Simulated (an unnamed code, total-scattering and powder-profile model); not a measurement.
# What does this PDF say?

The sample is crystalline CrSeS. G(r) = 4πr[ρ(r) − ρ₀] is calculated in real space: each pair gives a Gaussian of variance (Ui + Uj)(1 − δ₂/r² + Qbroad²r²) and weight bi bj/⟨b⟩², damped by exp(−(Qdamp r)²/2) and cut at Qmax. Settings: neutron weights, Uiso Se 0.0032, Cr 0.0046, S 0.0042 Å², Qmax 35 Å⁻¹, Qdamp 0.02 Å⁻¹, Qbroad 0.02 Å⁻¹, δ₂ 1 Å², r up to 12.0 Å.

r in Å, G in Å⁻²: 1.00 -0.6, 1.20 -0.7, 1.40 -0.9, 1.60 -1.0, 1.80 -1.1, 2.00 -1.2, 2.20 -0.3, 2.40 4.3, 2.60 -1.2, 2.80 -1.7, 3.00 2.3, 3.20 5.9, 3.40 -2.0, 3.60 -2.2, 3.80 -1.1, 4.00 0.5, 4.20 -1.9, 4.40 1.5, 4.60 -0.9, 4.80 -2.6, 5.00 2.5, 5.20 -2.0, 5.40 3.6, 5.60 -1.1, 5.80 -3.5, 6.00 -3.0, 6.20 4.6, 6.40 3.4, 6.60 -1.0, 6.80 -0.8, 7.00 -1.9, 7.20 -4.0, 7.40 1.8, 7.60 -2.1, 7.80 0.1, 8.00 1.7, 8.20 3.2, 8.40 1.2, 8.60 1.7, 8.80 2.2, 9.00 -2.2, 9.20 -2.5, 9.40 -1.6, 9.60 -0.3, 9.80 3.0, 10.00 2.2, 10.20 1.5, 10.40 -3.3, 10.60 -1.5, 10.80 1.8, 11.00 0.0, 11.20 1.3, 11.40 -1.7, 11.60 -0.5, 11.80 -1.1, 12.00 2.8

Q: Which pairs make the first peaks, at what distances and how many?

| maximum (Å) | G (Å⁻²) | heaviest pairs near it |
| --- | --- | --- |
| 2.40 | 4.3 | Se–Cr 2.423 Å, 3 per Se on average; Cr–S 2.300 Å, 3 per Cr on average |
| 3.12 | 10.4 | Se–Se 3.127 Å, 6 per Se on average; Cr–Cr 3.127 Å, 6 per Cr on average |
| 3.94 | 1.3 | Se–Cr 3.956 Å, 3 per Se on average; Cr–S 3.882 Å, 3 per Cr on average |

Weights bi bj/⟨b⟩² an atom pair: Se–Se 2.74, Se–Cr 1.25, Se–S 0.98, Cr–Cr 0.57, Cr–S 0.45, S–S 0.35.

Further pairs under 3.3 Å, not among the heaviest above: Se–S 3.041 Å, 1 per Se; S–S 3.127 Å, 6 per S.

Below the shortest distance G follows −4πρ₀r with ρ₀ = 0.0490 Å⁻³, a slope of -0.616 Å⁻³. The cut at Qmax adds ripples of period 2π/Qmax = 0.18 Å.

The structure:

Space group R3m (no. 160), a = 3.1273 Å, c = 21.6816 Å.

```csv
site,atom,x,y,z
3a,Se,0,0,0.2625
3a,Cr,0,0,0.0037
3a,S,1/3,2/3,0.0694
```

A made-up structure: cell and coordinates come from a PBE relaxation of a made-up starting structure.

Cost of the run (unnamed code, cell relaxation, PBE, spin-polarised, CrSeS, 3 atoms, k-mesh 9×9×9, cutoff 420 eV): 2.4 min of wall time on 4 threads of Arm Neoverse V1, shared host.

[Logs are printed without paths, hosts, clocks, repeated set-up lines and the standing remarks that a program may print on its own settings, such as how far it seeks lower states.]

[A formula made up here can match a known compound.]
